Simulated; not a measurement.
# What Li2TeH2O (built on the sites of a database entry of LiHO) distorts into

Which phase does Li2TeH2O (built on the sites of a database entry of LiHO) fall into along its unstable mode, and how much energy does it gain?

Calculated with an electronic-structure code; DFT PBEsol, scalar-relativistic, plane waves, PAW.

The structure was built from a prototype and need not be the compound's stable phase.

**1. Starting point**

Symmetry: P4mm, No. 99, tetragonal system. Conventional cell: a = 4.245 Å, b = 4.245 Å, c = 4.281 Å, α = 90.00°, β = 90.00°, γ = 90.00°. Nearest to Li lie 2 O at 2.14 Å and 4 H at 2.25 to 2.48 Å and 2 Te at 2.81 Å. Nearest to H lie 1 O at 0.98 Å. H has 1 Te at 1.69 Å nearest. O has 1 H at 0.98 Å and 4 Li at 2.14 Å nearest. Te has 2 H at 1.69 to 2.59 Å and 4 Li at 2.81 Å nearest. Farther neighbours and most contacts between anions are not listed.

**2. Phonons on a q mesh**

The cell comes from relaxations at this level that are not shown. Stability and thermal properties need the whole zone. Linear response on a 4×4×4 q mesh gives force constants as far as a supercell of that size would.

Input file input.yaml:

```yaml
crystal:
  lattice:
    - [4.244766006, 0.0, 0.0]
    - [0.0, 4.244766006, 0.0]
    - [0.0, 0.0, 4.2805578995]
  atoms:
    - { symbol: Li, position: [0.0, 0.0, 0.1464530351] }
    - { symbol: Li, position: [0.5, 0.5, 0.1464530351] }
    - { symbol: H, position: [0.0, 0.5, 0.4478791557] }
    - { symbol: H, position: [0.5, 0.0, 0.323172483] }
    - { symbol: O, position: [0.0, 0.5, 0.2185863985] }
    - { symbol: Te, position: [0.5, 0.0, 0.7174558926] }
kpoints:
  mp_grid: { grid: [8, 8, 8] }
hamiltonian:
  xc: pbesol
scf:
  occupations: { method: gaussian, width: 0.01 }
output:
  eigenvalues: true
phonons:
  method: dfpt
  qmesh: [4, 4, 4]
  temperatures: { t_max: 1000, t_step: 50 }
  qpath:
    path:
      - [[0.0, 0.0, 0.0], [0.0, 0.5, 0.0], [0.5, 0.5, 0.0], [0.0, 0.0, 0.0], [0.0, 0.0, 0.5], [0.0, 0.5, 0.5], [0.5, 0.5, 0.5], [0.0, 0.0, 0.5]]
      - [[0.0, 0.5, 0.0], [0.0, 0.5, 0.5]]
      - [[0.5, 0.5, 0.0], [0.5, 0.5, 0.5]]
    npoints: 10
```

Run with:

```bash
dft run input.yaml --threads 8 --pin off --max-ram 14336MiB --backend cpu --events-out ev --progress --plain --runs-dir out
```

Numbers of over 12 decimals in the logs are rounded to 6 here.

Output:

```text
Warning: phonons: the dynamical matrix that this run interpolates holds no multipole term above the dipole-dipole one, and a site of this crystal is no centre of inversion, so its interpolated transverse optical and acoustic branches and sound speeds can stay off near Gamma, and the density of states and the thermodynamics with them. What a run solves at a wave vector of phonons.qpoints, Gamma apart, where the deck admits one, is free of this, and under fd what a larger phonons.supercell samples
Engine: dft, x86_64-unknown-linux-gnu
Pseudopotentials: kind: paw
Pseudopotential: Li, paw, valence charge 3, recommended cutoff 420 eV (normal), Li.paw
Pseudopotential: H, paw, valence charge 1, recommended cutoff 420 eV (normal), H.paw
Pseudopotential: O, paw, valence charge 6, recommended cutoff 420 eV (normal), O.paw
Pseudopotential: Te, paw, valence charge 16, recommended cutoff 420 eV (normal), Te.paw
Functional definition: PBEsol
  exchange = pbesol_x
  correlation = pbesol_c
Crystal: 6 atoms, lattice volume = 77.127 Å³
Basis set: ecut = 420 eV, 1511 PW (Γ), exchange–correlation on 60×60×60 points (8 copies of the dense FFT grid, shifted against one another)
Bands: 21, of which v1, the nominal top of the filled ones, is band 15 counted from 1 (14 counted from 0)
Symmetry: 8 space group operations
k-points: 75 of 512 (time reversal used)
Non-local potential: Li, projectors of the file, l = 0: 3, l = 1: 2, l = 2: 1
Non-local potential: H, projectors of the file, l = 0: 2, l = 1: 1
Non-local potential: O, projectors of the file, l = 0: 2, l = 1: 2, l = 2: 1
Non-local potential: Te, projectors of the file, l = 0: 2, l = 1: 2, l = 2: 2, l = 3: 2
PAW form: soft (Blöchl's): semilocal exchange-correlation on the pseudo side does not see the compensation charge
PAW frozen core: O, regenerated for the run's functional, and the local potential with it (the file was generated under x = pbe(κ = 0.804, μ = 0.219515), c = pbe(β = 0.066725))
PAW frozen core: Te, regenerated for the run's functional, and the local potential with it (the file was generated under x = pbe(κ = 0.804, μ = 0.219515), c = pbe(β = 0.066725))
PAW one-centre angular grid: Li, 110 points (default); XC on 64 Gauss nodes
PAW one-centre angular grid: H, 110 points (default); XC on 64 Gauss nodes
PAW one-centre angular grid: O, 110 points (default); XC on 64 Gauss nodes
PAW one-centre angular grid: Te, 590 points (default); XC on 64 Gauss nodes
Initial density: superposition of atomic densities (neutral atoms: chi_scale 0, normalization atom), corrected by the library's trained network
Initial wavefunctions: pseudopotential atomic-orbital guess
Functional: x = pbesol(κ = 0.804, μ = 0.123457), c = pbesol(β = 0.046)
SCF iter   1: F=—  HF=-7902.180484 eV  |F-HF|=—  |Δ(HF+E_count)|=         —  Δρ=7.31e-3  dr2=4.01e-2  ethr=1.77e-3  ⟨swp⟩=7.0  Hψ=8764  notcnv=0
preconditioner: auto → Resta (q_TF=auto, 2.331 Å⁻¹)  ε∞=3.4  [insulator: Δε(μ)=0.292 eV  Ē_g=10.190 eV  σ=0.010 eV  W_gap=1.00  n_scr=18 (ndim 8)  ℏωp=15.8 eV  f_vac=0.010  D(μ)=0.00/eV (n_scr^D=0)  ε∞_Penn≈3.4]
SCF iter   2: F=—  HF=-7902.168207 eV  |F-HF|=—  |Δ(HF+E_count)|=   1.23e-2  Δρ=2.82e-3  dr2=7.66e-3  ethr=1.34e-4  ⟨swp⟩=2.3  Hψ=2735  notcnv=0  defer=111
SCF iter   3: F=—  HF=-7902.166177 eV  |F-HF|=—  |Δ(HF+E_count)|=   2.03e-3  Δρ=1.70e-3  dr2=1.88e-3  ethr=2.55e-5  ⟨swp⟩=2.9  Hψ=2452  notcnv=0  defer=116
SCF iter   4: F=—  HF=-7902.165813 eV  |F-HF|=—  |Δ(HF+E_count)|=   3.64e-4  Δρ=3.81e-4  dr2=1.34e-4  ethr=6.26e-6  ⟨swp⟩=2.0  Hψ=2387  notcnv=0  defer=116
SCF iter   5: F=—  HF=-7902.165838 eV  |F-HF|=—  |Δ(HF+E_count)|=   2.45e-5  Δρ=1.41e-4  dr2=1.47e-5  ethr=4.47e-7  ⟨swp⟩=2.0  Hψ=2508  notcnv=0  defer=116
SCF iter   6: F=—  HF=-7902.165832 eV  |F-HF|=—  |Δ(HF+E_count)|=   5.67e-6  Δρ=4.42e-5  dr2=1.01e-6  ethr=4.91e-8  ⟨swp⟩=2.0  Hψ=2434  notcnv=0  defer=116
SCF iter   7: F=—  HF=-7902.165834 eV  |F-HF|=—  |Δ(HF+E_count)|=   1.98e-6  Δρ=8.64e-6  dr2=6.34e-8  ethr=3.35e-9  ⟨swp⟩=2.0  Hψ=2436  notcnv=0  defer=116
SCF iter   8: F=—  HF=-7902.165834 eV  |F-HF|=—  |Δ(HF+E_count)|=   5.54e-9  Δρ=2.50e-6  dr2=4.50e-9  ethr=2.11e-10  ⟨swp⟩=2.0  Hψ=2434  notcnv=0  defer=116
SCF iter   9: F=—  HF=-7902.165834 eV  |F-HF|=—  |Δ(HF+E_count)|=  8.28e-10  Δρ=1.00e-6  dr2=6.75e-10  ethr=1.50e-11  ⟨swp⟩=2.0  Hψ=2422  notcnv=0  defer=116
SCF iter  10: F=—  HF=-7902.165834 eV  |F-HF|=—  |Δ(HF+E_count)|=  2.23e-10  Δρ=1.53e-7  dr2=2.00e-11  ethr=2.25e-12  ⟨swp⟩=2.0  Hψ=2434  notcnv=0  defer=116
[...]
SCF 1 converged in 11 iterations: F = -7902.165834 eV  dr2 = 1.15e-12
  greatest PAW one-centre occupation: 1.000 electrons in one spin orbital (limit 2), on the Li atom at site 1 (counted from 0), in its partial waves of l = 0
Initial density: read from a saved state, or passed on in memory by an earlier SCF of this step, an earlier step, the calling program or the single point that the run made first
[...]
eigensolver tolerance schedule: the retry pair's looser diagonalisation over-reported the residual by 119572.28 of it (diagonalisation noise at an unbounded share of the residual, at the tolerance the schedule requests for it); recorded, not acted on — ethr = c·dr2/N_el stays at c = 1.0e-1
preconditioner: auto → Resta (q_TF=auto, 2.331 Å⁻¹)  ε∞=3.4  [insulator: Δε(μ)=0.185 eV  Ē_g=10.201 eV  σ=0.010 eV  W_gap=1.00  n_scr=18 (ndim 8)  ℏωp=15.8 eV  f_vac=0.007  D(μ)=0.00/eV (n_scr^D=0)  ε∞_Penn≈3.4]
[...]
SCF iter   5: F=—  HF=-7902.165834 eV  |F-HF|=—  |Δ(HF+E_count)|=  1.46e-11  Δρ=1.61e-7  dr2=1.90e-11  ethr=1.00e-12  ⟨swp⟩=1.0  Hψ=1575  notcnv=0
SCF iter   6: F=-7902.165834 eV  HF=-7902.165834 eV  |F-HF|=9.09e-13  |Δ(HF+E_count)|=  4.55e-12  Δρ=7.47e-8  dr2=3.92e-12  ethr=1.00e-12  ⟨swp⟩=2.4  Hψ=3058  notcnv=0
SCF 2 converged in 6 iterations: F = -7902.165834 eV  dr2 = 3.92e-12
k-points: 170 of 512 (irreducible under 2 space group operations, time reversal used)
iter 1 solved again at ethr=1.62e-7 eV; its pass at ethr=3.10e-3 eV (dr2=4.85e-5 eV) is discarded
SCF iter   1: F=—  HF=-7902.165833 eV  |F-HF|=—  |Δ(HF+E_count)|=         —  Δρ=6.42e-7  dr2=3.31e-10  ethr=1.62e-7  ⟨swp⟩=3.0  Hψ=24127  notcnv=0  defer=672
eigensolver tolerance schedule: the retry pair's looser diagonalisation over-reported the residual by 146546.23 of it (diagonalisation noise at an unbounded share of the residual, at the tolerance the schedule requests for it); recorded, not acted on — ethr = c·dr2/N_el stays at c = 1.0e-1
[...]
ω (cm⁻¹)  modes    IR ((D/Å)²/amu)
       -311.73      2             1.2757
        156.26      2             5.6686
        157.11      1             4.4117
        188.81      1             0.0000
        203.41      2             9.7607
        293.15      1            12.8638
        368.67      2             7.2546
        680.09      2            14.0828
       1819.11      1             3.1459
       3563.96      1             0.9051
  optical modes at Γ + LO–TO along q̂ = [1.0000, 0.0000, 0.0000]:
      ω (cm⁻¹)  modes    IR ((D/Å)²/amu)
       -311.73      1             0.6378
       -307.90      1             0.2870
        156.26      1             2.8343
        157.11      1             4.4117
        170.26      1             0.1944
        188.81      1             0.0000
        203.41      1             4.8803
        260.84      1             3.5408
        293.15      1            12.8638
[...]
optical modes at Γ + LO–TO along q̂ = [0.0000, 1.0000, 0.0000]:
      ω (cm⁻¹)  modes    IR ((D/Å)²/amu)
[...]
1819.11      1             3.1459
       3563.96      1             0.9051
  optical modes at Γ + LO–TO along q̂ = [0.0000, 0.0000, 1.0000]:
      ω (cm⁻¹)  modes    IR ((D/Å)²/amu)
       -311.73      2             1.2757
        156.26      2             5.6686
        183.76      1             0.9739
        188.81      1             0.0000
        203.41      2             9.7607
        368.67      2             7.2546
        386.14      1            16.1463
        680.09      2            14.0828
       1822.82      1             3.2881
       3564.49      1             0.9182
--- Phonons (arbitrary-q DFPT): 18 irreducible q on the 4×4×4 mesh ---
  q = [0.0000, 0.0000, 0.0000] (star 1, of the zone-centre solve; hermiticity 7.47e-8, symmetrization 1.96e-13): -311.73 -311.73 -0.00 0.00 0.00 156.26 156.26 157.11 188.81 203.41 203.41 293.15 368.67 368.67 680.09 680.09 1819.11 3563.96
  q = [0.0000, 0.0000, 0.2500] (star 2, 11 solved perturbations in 1880 linear systems a pass and spin channel, the states on 200 of 512 k-point pairs; hermiticity 1.02e-7, symmetrization 2.82e-14): -219.45 -219.45 52.70 52.70 63.21 155.97 155.97 178.94 201.17 201.19 201.19 406.80 409.51 409.51 678.39 678.39 1906.67 3564.78
  q = [0.0000, 0.0000, -0.5000] (star 1, 11 solved perturbations in 1175 linear systems a pass and spin channel, the states on 125 of 512 k-point pairs; hermiticity 1.01e-7, symmetrization 2.51e-12): -118.52 -118.52 93.51 115.88 115.88 151.79 151.79 169.77 198.62 198.62 212.29 420.20 477.39 477.39 676.27 676.27 1959.57 3565.12
  q = [0.0000, 0.2500, 0.0000] (star 4, 18 solved perturbations on 200 of 512 k-point pairs; hermiticity 6.79e-8, symmetrization 2.97e-14): -301.34 -298.42 44.64 47.51 68.91 154.34 159.96 166.50 198.33 212.10 253.00 302.02 366.30 411.03 681.63 717.98 1818.22 3563.86
  q = [0.0000, 0.2500, 0.2500] (star 8, 18 solved perturbations on 320 of 512 k-point pairs; hermiticity 1.54e-7, symmetrization 3.38e-14): -209.69 -178.61 45.66 74.44 90.09 153.39 161.06 180.51 196.59 207.91 252.12 323.08 406.07 407.54 682.78 720.15 1902.37 3564.49
  q = [0.0000, 0.2500, -0.5000] (star 4, 18 solved perturbations on 200 of 512 k-point pairs; hermiticity 8.95e-8, symmetrization 7.34e-14): -115.20 -29.13 70.48 108.24 127.14 154.49 173.73 195.20 195.62 208.18 252.74 340.17 461.02 474.06 683.58 722.18 1955.46 3565.04
  q = [0.0000, -0.5000, 0.0000] (star 2, 18 solved perturbations on 125 of 512 k-point pairs; hermiticity 6.34e-8, symmetrization 3.49e-14): -296.42 -290.78 62.42 76.04 99.45 147.73 165.15 169.90 193.13 213.66 251.74 313.49 364.01 418.37 683.66 722.00 1817.61 3563.79
  q = [0.0000, -0.5000, 0.2500] (star 4, 18 solved perturbations on 200 of 512 k-point pairs; hermiticity 1.42e-7, symmetrization 3.39e-14): -199.65 -169.70 54.95 88.91 103.06 143.23 176.11 184.74 192.17 219.72 264.73 326.83 382.44 402.26 687.80 739.22 1899.50 3564.41
  q = [0.0000, -0.5000, -0.5000] (star 2, 18 solved perturbations on 125 of 512 k-point pairs; hermiticity 6.90e-8, symmetrization 3.47e-14): -112.29 29.43 41.20 116.96 138.56 157.69 191.44 191.67 203.50 220.06 281.44 361.81 404.59 470.19 691.83 751.55 1951.89 3565.11
  q = [0.2500, 0.2500, 0.0000] (star 4, 11 solved perturbations in 2960 linear systems a pass and spin channel, the states on 320 of 512 k-point pairs; hermiticity 8.70e-8, symmetrization 5.59e-13): -307.33 -284.67 53.16 56.00 88.85 107.45 165.51 187.06 187.76 231.71 276.47 305.92 346.72 436.19 683.90 701.42 1817.93 3563.72
  q = [0.2500, 0.2500, 0.2500] (star 8, 11 solved perturbations in 4736 linear systems a pass and spin channel, the states on 512 of 512 k-point pairs; hermiticity 1.82e-7, symmetrization 2.86e-13): -190.31 -154.35 57.54 65.15 98.37 121.05 175.41 184.97 189.34 229.95 272.94 311.03 375.36 418.77 682.83 711.31 1900.92 3564.29
  q = [0.2500, 0.2500, -0.5000] (star 4, 11 solved perturbations in 2960 linear systems a pass and spin channel, the states on 320 of 512 k-point pairs; hermiticity 7.38e-8, symmetrization 3.09e-14): -50.36 22.99 61.69 77.68 145.98 178.33 178.48 199.59 212.97 217.36 273.44 314.29 436.93 463.95 681.19 718.92 1953.26 3564.86
  q = [0.2500, -0.5000, 0.0000] (star 4, 18 solved perturbations on 200 of 512 k-point pairs; hermiticity 9.69e-8, symmetrization 3.78e-14): -305.74 -293.97 63.59 77.24 78.68 95.07 173.49 178.11 209.56 231.60 283.44 322.14 338.12 450.24 686.25 699.48 1817.31 3563.61
  q = [0.2500, -0.5000, 0.2500] (star 8, 18 solved perturbations on 320 of 512 k-point pairs; hermiticity 2.06e-7, symmetrization 7.18e-15): -170.92 -169.34 65.61 70.58 97.07 119.19 176.58 181.54 210.74 230.79 285.89 326.79 352.90 415.93 688.10 706.93 1899.54 3564.16
  q = [0.2500, -0.5000, -0.5000] (star 4, 18 solved perturbations on 200 of 512 k-point pairs; hermiticity 5.76e-8, symmetrization 3.53e-14): -31.62 31.18 54.51 65.65 164.98 165.30 193.07 212.79 224.84 229.13 289.34 359.57 386.47 442.94 689.04 711.88 1951.62 3564.74
  q = [-0.5000, -0.5000, 0.0000] (star 1, 11 solved perturbations in 1175 linear systems a pass and spin channel, the states on 125 of 512 k-point pairs; hermiticity 7.98e-8, symmetrization 5.82e-13): -314.05 -314.05 -19.54 64.41 82.10 82.10 181.28 181.28 237.74 254.01 254.01 324.14 363.49 473.33 687.49 687.49 1816.93 3563.48
  q = [-0.5000, -0.5000, 0.2500] (star 2, 11 solved perturbations in 1880 linear systems a pass and spin channel, the states on 200 of 512 k-point pairs; hermiticity 1.52e-7, symmetrization 2.02e-13): -169.53 -169.53 -16.50 78.51 108.61 108.61 174.60 174.60 235.81 269.07 269.07 323.15 346.37 422.26 687.01 687.01 1899.71 3563.96
  q = [-0.5000, -0.5000, -0.5000] (star 1, 11 solved perturbations in 1175 linear systems a pass and spin channel, the states on 125 of 512 k-point pairs; hermiticity 5.53e-8, symmetrization 1.62e-12): -12.33 29.95 29.95 89.28 156.73 156.73 211.92 211.92 233.58 322.17 330.72 344.58 344.58 391.42 685.72 685.72 1951.61 3564.44
  sum rule: each row above includes the acoustic sum rule's correction from the zone centre's row sums; it moved no ω² by more than (3.28 cm⁻¹)²
  mesh force constants: q→R imaginary residual 0.00e0; ASR residual 2.745e-4 → 0.000e0 eV/Å²; symmetrization residual 2.842e-14 eV/Å²
  interpolated dispersion: 94 rows × 18 modes
  density of states and harmonic sums: on the 16×16×16 q-mesh, interpolated from the force constants of a 4×4×4 supercell (with the dipole–dipole term)
  largest difference from the sums on the solved wave vectors: F 1.86e-2 eV, S 2.38e-5 and C_V 5.13e-6 eV/K
  zero-point energy: 0.584061 eV/cell   skipped modes (ω ≤ 0): 750, of them read as no rigid motion or as one in doubt: 747 (1.861e0 modes/cell left out, lowest -314.05 cm⁻¹)   left out of the sums: 1.03e-1 of the cell's modes: C_V's classical limit lies that fraction below 3 k_B per atom; for a crystal, a wire or a layer, F and S can be off by more, and a phonons.interpolated_qmesh denser along its periods is the remedy for the sampling
[key lines of the parts left out:]
SCF converged after 11 iterations
Free energy (F): -7902.165834 eV
Fermi energy:    4.713731 eV
```

Run time: 5.8 min. Hardware: 8 threads of AMD EPYC 9R45, shared host; peak memory 2.1 GiB.

This step gave:

```yaml
gap_on_the_k_mesh: 0.1849 eV
volume_per_atom: 12.85 Å³
sum_rule_residual_before_enforcement: 2.74e-4 eV/Å²
lowest_frequency_on_the_path: -314.1 cm⁻¹
point_group: 4mm
highest_frequency_on_the_path_or_at_a_solved_wavevector: 3565 cm⁻¹
highest_optical_mode_at_the_zone_centre_no_lo_to_term: 3564 cm⁻¹
lowest_optical_zone_centre_mode: -311.7 cm⁻¹
lowest_mode_on_the_q_mesh_acoustic_modes_at_gamma_apart: -314.1 cm⁻¹
```

Frequencies (cm⁻¹) solved at each irreducible wavevector; negative means imaginary. Frequencies by wavevector, by row:

```csv
q in reciprocal lattice units,star,mode 1,mode 2,mode 3,mode 4,mode 16,mode 17,mode 18
0 0 0,1,-311.7,-311.7,0,0,680.1,1819,3564
0 0 0.25,2,-219.4,-219.4,52.7,52.7,678.4,1907,3565
0 0 -0.5,1,-118.5,-118.5,93.5,115.9,676.3,1960,3565
0 0.25 0,4,-301.3,-298.4,44.6,47.5,718,1818,3564
0 0.25 0.25,8,-209.7,-178.6,45.7,74.4,720.1,1902,3564
0 0.25 -0.5,4,-115.2,-29.1,70.5,108.2,722.2,1956,3565
0 -0.5 0,2,-296.4,-290.8,62.4,76,722,1818,3564
0 -0.5 0.25,4,-199.7,-169.7,55,88.9,739.2,1900,3564
0 -0.5 -0.5,2,-112.3,29.4,41.2,117,751.5,1952,3565
0.25 0.25 0,4,-307.3,-284.7,53.2,56,701.4,1818,3564
0.25 0.25 0.25,8,-190.3,-154.3,57.5,65.2,711.3,1901,3564
0.25 0.25 -0.5,4,-50.4,23,61.7,77.7,718.9,1953,3565
0.25 -0.5 0,4,-305.7,-294,63.6,77.2,699.5,1817,3564
0.25 -0.5 0.25,8,-170.9,-169.3,65.6,70.6,706.9,1900,3564
0.25 -0.5 -0.5,4,-31.6,31.2,54.5,65.7,711.9,1952,3565
-0.5 -0.5 0,1,-314.1,-314.1,-19.5,64.4,687.5,1817,3564
-0.5 -0.5 0.25,2,-169.5,-169.5,-16.5,78.5,687,1900,3564
-0.5 -0.5 -0.5,1,-12.3,29.9,29.9,89.3,685.7,1952,3564
```

Interpolated from a 4×4×4 q mesh, with the LO-TO term (at Γ the limit along the path; where Γ stands inside the path, tables give the limit on arrival). The phonon branches at the labelled points (cm⁻¹):

```csv
point,branch 1,branch 2,branch 3,branch 4,branch 15,branch 16,branch 17,branch 18
Γ,-312,-308,0,0,680,713,1819,3564
halfway,-301,-298,45,48,682,718,1818,3564
X,-296,-291,62,76,684,722,1818,3564
halfway,-306,-294,64,77,686,700,1817,3564
M,-314,-314,-20,64,688,688,1817,3564
halfway,-307,-285,53,56,684,701,1818,3564
Γ,-312,-308,0,0,680,713,1819,3564
halfway,-220,-220,53,53,678,678,1907,3565
Z,-118,-118,94,116,676,676,1960,3565
halfway,-115,-29,70,108,684,722,1956,3565
R,-112,29,41,117,692,752,1952,3565
halfway,-32,31,54,66,689,712,1952,3565
A,-12,30,30,89,686,686,1952,3564
halfway,-50,23,62,78,681,719,1953,3565
Z,-118,-118,94,116,676,676,1960,3565
jump to X,-296,-291,62,76,684,722,1818,3564
halfway,-200,-170,55,89,688,739,1900,3564
R,-112,29,41,117,692,752,1952,3565
jump to M,-314,-314,-20,64,688,688,1817,3564
halfway,-170,-170,-16,78,687,687,1900,3564
A,-12,30,30,89,686,686,1952,3564
```

Symmetry leaves 18 wavevectors to solve. The lowest mode among them, the acoustic zeros apart, lies at q = (-0.5, -0.5, 0) and is imaginary, 314.1i cm⁻¹, so the energy falls along it.

**3. The mode frozen in, largest atomic shift 0 Å**

The mode followed lies at Γ with frequency 311.7i cm⁻¹ and is 2-fold degenerate, one of the unstable modes though not the softest. At small amplitude the distorted cell has space group no. 6 by a symmetry search on the positions. The undistorted cell that holds it gives the zero of energy on the same k mesh.

input.yaml, the sections that differ from step 2:

```yaml
output:
  forces: true
  stress: true
  eigenvalues: true
# crystal, kpoints, hamiltonian, scf: as in step 2
# phonons: removed
```

Output:

```text
[...]
Crystal: 6 atoms, lattice volume = 77.127 Å³
Basis set: ecut = 420 eV, 1511 PW (Γ), exchange–correlation on 60×60×60 points (8 copies of the dense FFT grid, shifted against one another)
Bands: 21, of which v1, the nominal top of the filled ones, is band 15 counted from 1 (14 counted from 0)
Symmetry: 8 space group operations
[...]
k-points: 75 of 512 (time reversal used)
[...]
k-point 0: bands = [... 11 lower, 1.4317, 1.4317, 4.3706, 4.3706, 4.9853, 8.1826, 9.7515, 12.9729, ... 1 higher]
  k-point 1: bands = [... 11 lower, 1.4761, 1.4761, 4.3648, 4.3648, 5.7616, 8.4057, 9.7103, 12.0673, ... 1 higher]
  k-point 2: bands = [... 11 lower, 1.5890, 1.5890, 4.3461, 4.3461, 7.2927, 9.0834, 9.6147, 10.9163, ... 1 higher]
  k-point 74: bands = [... 11 lower, 1.7624, 1.7624, 2.4674, 2.4674, 9.7518, 9.7518, 9.9191, 11.6421, ... 1 higher]
[key lines of the parts left out:]
SCF converged after 7 iterations
Free energy (F): -7902.165834 eV
Fermi energy:    4.713702 eV
P = ⅓ Tr σ = 0.0013 GPa (0.013 kbar)
```

The job ended after 0.65 s (8 threads; peak memory 0.6 GiB; 3.9 s of CPU time).

Numbers from this step:

```
pressure                         : 0.001267 GPa
gap on the k-mesh                : 0.1850 eV
energy from the undistorted cell : 0 meV/atom
```

The run ends at a pressure of 0.00 GPa, with forces up to 5.5e-4 eV/Å.

(Continued in part 2 of 3.)

[Logs are printed without paths, hosts, clocks, repeated set-up lines and the standing remarks that a program may print on its own settings, such as how far it seeks lower states.]

[Hosts, paths, dates, database ids (printed as entryN), source tags and the programs' standing remarks are cut or masked in the printed files.]
